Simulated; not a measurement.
# LiWO2 (built on the sites of a database entry of LiMoO2): relaxing the cell for a phonon run, part 2 of 2

Wanted: the relaxed cell of LiWO2 (built on the sites of a database entry of LiMoO2).

DFT PBEsol, scalar-relativistic, plane waves, norm-conserving pseudopotentials.

So far. Step 2 (A coarse first look): The coarse mesh shows no gap and a pressure of -15.9 GPa.

The structure was built from a prototype and need not be the compound's stable phase.

### Step 4. Bringing the structure to rest (continued)

ELF in the ac plane of the conventional cell at fractional y = 0.333, with atoms of Li and W and O within 0.2 Å of it. It is the smooth field of the valence electrons, not physical close to the nuclei.

Values, 24 rows by 14 columns, each cell a mean:
```
0.26 0.28 0.29 0.29 0.27 0.25 0.25 0.28 0.31 0.33 0.32 0.29 0.27 0.25
0.43 0.51 0.55 0.54 0.47 0.36 0.24 0.15 0.11 0.09 0.10 0.12 0.18 0.29
0.50 0.61 0.65 0.63 0.55 0.40 0.23 0.09 0.06 0.07 0.06 0.06 0.13 0.29
0.10 0.17 0.20 0.19 0.14 0.08 0.11 0.48 0.73 0.82 0.79 0.59 0.25 0.07
0.20 0.28 0.32 0.30 0.23 0.13 0.09 0.29 0.51 0.62 0.58 0.40 0.17 0.11
0.55 0.65 0.70 0.69 0.60 0.44 0.25 0.10 0.05 0.04 0.04 0.09 0.19 0.35
0.34 0.40 0.42 0.41 0.36 0.29 0.21 0.16 0.14 0.14 0.14 0.16 0.19 0.25
0.31 0.35 0.37 0.36 0.33 0.30 0.28 0.30 0.33 0.35 0.34 0.31 0.28 0.28
0.27 0.35 0.41 0.39 0.32 0.27 0.27 0.33 0.38 0.41 0.40 0.35 0.29 0.24
0.37 0.20 0.13 0.16 0.30 0.51 0.69 0.75 0.65 0.53 0.59 0.73 0.74 0.62
0.43 0.19 0.08 0.12 0.33 0.59 0.77 0.81 0.73 0.63 0.66 0.79 0.80 0.70
0.09 0.04 0.02 0.02 0.06 0.15 0.28 0.43 0.51 0.54 0.53 0.47 0.36 0.22
0.18 0.21 0.22 0.21 0.19 0.15 0.10 0.06 0.05 0.05 0.05 0.05 0.07 0.12
0.55 0.64 0.67 0.66 0.58 0.45 0.30 0.16 0.10 0.09 0.09 0.12 0.21 0.36
0.34 0.42 0.47 0.45 0.38 0.30 0.26 0.30 0.38 0.43 0.40 0.33 0.25 0.25
0.30 0.27 0.29 0.28 0.29 0.42 0.62 0.70 0.56 0.43 0.49 0.67 0.69 0.52
0.27 0.26 0.28 0.27 0.25 0.33 0.50 0.66 0.65 0.59 0.61 0.65 0.59 0.42
0.43 0.52 0.56 0.55 0.47 0.35 0.24 0.21 0.25 0.28 0.27 0.23 0.23 0.30
0.50 0.58 0.62 0.61 0.54 0.41 0.25 0.12 0.07 0.06 0.07 0.11 0.20 0.34
0.09 0.10 0.10 0.11 0.10 0.08 0.07 0.07 0.09 0.10 0.09 0.08 0.07 0.07
0.15 0.06 0.03 0.04 0.12 0.27 0.44 0.60 0.67 0.69 0.69 0.63 0.52 0.36
0.47 0.21 0.10 0.14 0.37 0.63 0.78 0.79 0.64 0.48 0.56 0.76 0.81 0.73
0.31 0.20 0.16 0.17 0.25 0.41 0.58 0.69 0.67 0.62 0.63 0.69 0.64 0.51
0.35 0.44 0.49 0.46 0.37 0.27 0.24 0.27 0.32 0.33 0.33 0.29 0.26 0.27
```
Columns run along a (2.8 Å), rows up along c (16.3 Å), edges of the conventional cell, whose origin can differ from the input's. Atoms in or near the plane, at fractional coordinates: Li at (0.67, 0.83), W at (0.67, 0.33), O at (0.67, 0.58), O at (0.67, 0.09).

Electrostatic potential energy in the ac plane of the conventional cell at fractional y = 0.333, with atoms of Li and W and O within 0.2 Å of it. With pseudopotentials it is smooth inside the atoms' cores, unlike the true potential.

Values in eV, 24 rows by 14 columns, each cell a mean:
```
  0  -5  -8  -7  -2   3   8  11  13  14  14  12   9   6
 12  11  10  10  12  13  15  16  16  16  16  16  15  14
 16  15  15  15  16  16  15  14  14  13  13  14  15  16
 15  16  17  16  15  13   9   1  -8 -13 -11  -2   6  11
 15  16  17  16  16  14  11   5  -1  -5  -3   3   8  12
 15  14  14  14  15  16  16  16  15  15  15  15  16  16
 10   9   8   8  10  12  13  15  16  16  16  15  14  13
 -4 -10 -13 -12  -6   0   6  10  12  13  13  11   8   4
  0  -5  -7  -6  -2   3   7  10  11  11  11  11   9   5
 13  13  12  12  13  12   7 -10 -32 -44 -39 -18   1  10
 16  16  16  16  16  15  10  -5 -25 -36 -32 -13   5  13
 14  13  13  13  14  15  16  16  16  16  16  16  16  15
 15  14  13  14  14  15  16  17  17  17  17  17  16  16
 15  14  14  14  15  16  16  16  16  16  16  16  16  16
 11  13  13  13  12   9   5  -2  -8 -11 -10  -4   2   7
 -1   7  10   9   3 -11 -39 -68 -74 -74 -74 -71 -55 -23
  2   9  11  10   5  -6 -26 -54 -64 -66 -65 -59 -40 -15
 13  13  13  13  13  12  10   7   4   3   3   6   9  11
 16  15  14  14  15  16  17  17  17  17  17  17  17  16
 14  13  13  13  14  15  16  17  17  17  17  17  16  15
 15  14  13  14  14  15  16  15  14  13  13  15  15  15
 16  16  16  16  16  14   8 -15 -42 -55 -51 -25  -1  12
 11  10   9   9  10  11   9  -1 -14 -23 -19  -5   5  10
 -4  -9 -13 -11  -6   0   6  10  12  12  12  11   8   3
```
Columns run along a (2.8 Å; values clipped at the 3rd and 97th percentile), rows up along c (16.3 Å), edges of the conventional cell, whose origin can differ from the input's. Atoms in or near the plane, at fractional coordinates: Li at (0.67, 0.83), W at (0.67, 0.33), O at (0.67, 0.58), O at (0.67, 0.09).

In this step the volume went from 8.88 to 8.88 Å³/atom.

### Step 5. Relaxing to small forces for the phonons

Phonons need a cell at rest on their own settings, so the relaxation is repeated with tight tolerances on forces and stress, using the mesh and the filling of the phonon run that follows.

input.yaml

```yaml
crystal:
  lattice:
    - [1.3756663576, 0.7942396938, 5.419784733]
    - [-1.3756663576, 0.7942396938, 5.419784733]
    - [0.0, -1.5884843319, 5.4197840084]
  atoms:
    - { symbol: Li, position: [0.5, 0.5, 0.5] }
    - { symbol: W, position: [0.0, 0.0, 0.0] }
    - { symbol: O, position: [0.2461197865, 0.2461197865, 0.2461197865] }
    - { symbol: O, position: [0.7538802135, 0.7538802135, 0.7538802135] }
kpoints:
  mp_grid: { grid: [18, 18, 18] }
hamiltonian:
  xc: pbesol
  pseudopotentials: { kind: nc }
scf:
  occupations: { method: methfessel_paxton, width: 0.2 }
output:
  forces: true
  stress: true
  eigenvalues: true
relax:
  adjacent_minimum: "off"
  f_tol: 0.001
  max_steps: 60
  cell: { stress_tol: 0.01 }
```

Command:

```
> dft run input.yaml --threads 8 --pin off --max-ram 14336MiB --backend cpu --events-out ev --progress --plain --runs-dir out
```

Numbers of over 12 decimals in the logs are rounded to 6 here.

The log of the run:

```text
[...]
Crystal: 4 atoms, lattice volume = 35.530 Å³
Basis set: ecut = 1142.878222 eV, 3143 PW (Γ), FFT grids on a1−a3, a2−a3, a3, exchange–correlation on 64×64×128 points (8 copies of the dense FFT grid, shifted against one another)
Bands: 19, of which v1, the nominal top of the filled ones, is band 15 counted from 1 (14 counted from 0)
Symmetry: 12 space group operations
[...]
--- Relaxed structure (3 steps of the walk, 3 accepted, 1 SCFs on fresh bases) ---
[...]
cell:  # Å, volume = 35.5273 Å³
    - [1.375601, 0.794202, 5.419850]
    - [-1.375601, 0.794202, 5.419850]
    - [0, -1.588408, 5.419849]
  atoms:
    - { symbol: Li, position: [0.500000, 0.500000, 0.500000] }
    - { symbol: W, position: [0, 0, 0] }
    - { symbol: O, position: [0.246116, 0.246116, 0.246116] }
    - { symbol: O, position: [0.753884, 0.753884, 0.753884] }
[key lines of the parts left out:]
SCF converged after 8 iterations
Free energy (F): -3158.229711 eV
Fermi energy:    15.259626 eV
P = ⅓ Tr σ = -0.0023 GPa (-0.023 kbar)
```

Elapsed: 36 s, on 8 threads of Intel Xeon Platinum 8375C at 2.90GHz (Ice Lake), shared host; peak memory 1.5 GiB.

Little changed from the start: no atom moved by 0.005 Å and no cell edge by 0.1 %.

Numbers from this step:

```
pressure        : -0.002315 GPa
volume per atom : 8.882 Å³
```

The largest force component left is 0.27 meV/Å and the pressure is -0.002 GPa, within the tolerances set. The cell now holds 8.88 Å³/atom.

### Step 6. Summary of results

```json
{"space group after relaxation (within 0.01 Å)": "R-3m", "lattice constant a": "2.751 Å", "lattice constant b": "2.751 Å", "lattice constant c": "16.260 Å", "volume per atom": "8.88 Å³"}
```

What this shows: The largest force component left is 0.27 meV/Å and the pressure is -0.002 GPa, within the tolerances set. The cell now holds 8.88 Å³/atom. The relaxation keeps the symmetry of its start, so it says nothing on stability against lower symmetry. The runs are without spin polarisation, although the cell has an odd electron count. Spin-orbit coupling is left out, which can matter for the heavy elements here. The starting cell was built on a prototype and not taken from a measurement, so the phase need not exist.

[Logs are printed without paths, hosts, clocks, repeated set-up lines and the standing remarks that a program may print on its own settings, such as how far it seeks lower states.]

[Hosts, paths, dates, database ids (printed as entryN), source tags and the programs' standing remarks are cut or masked in the printed files.]
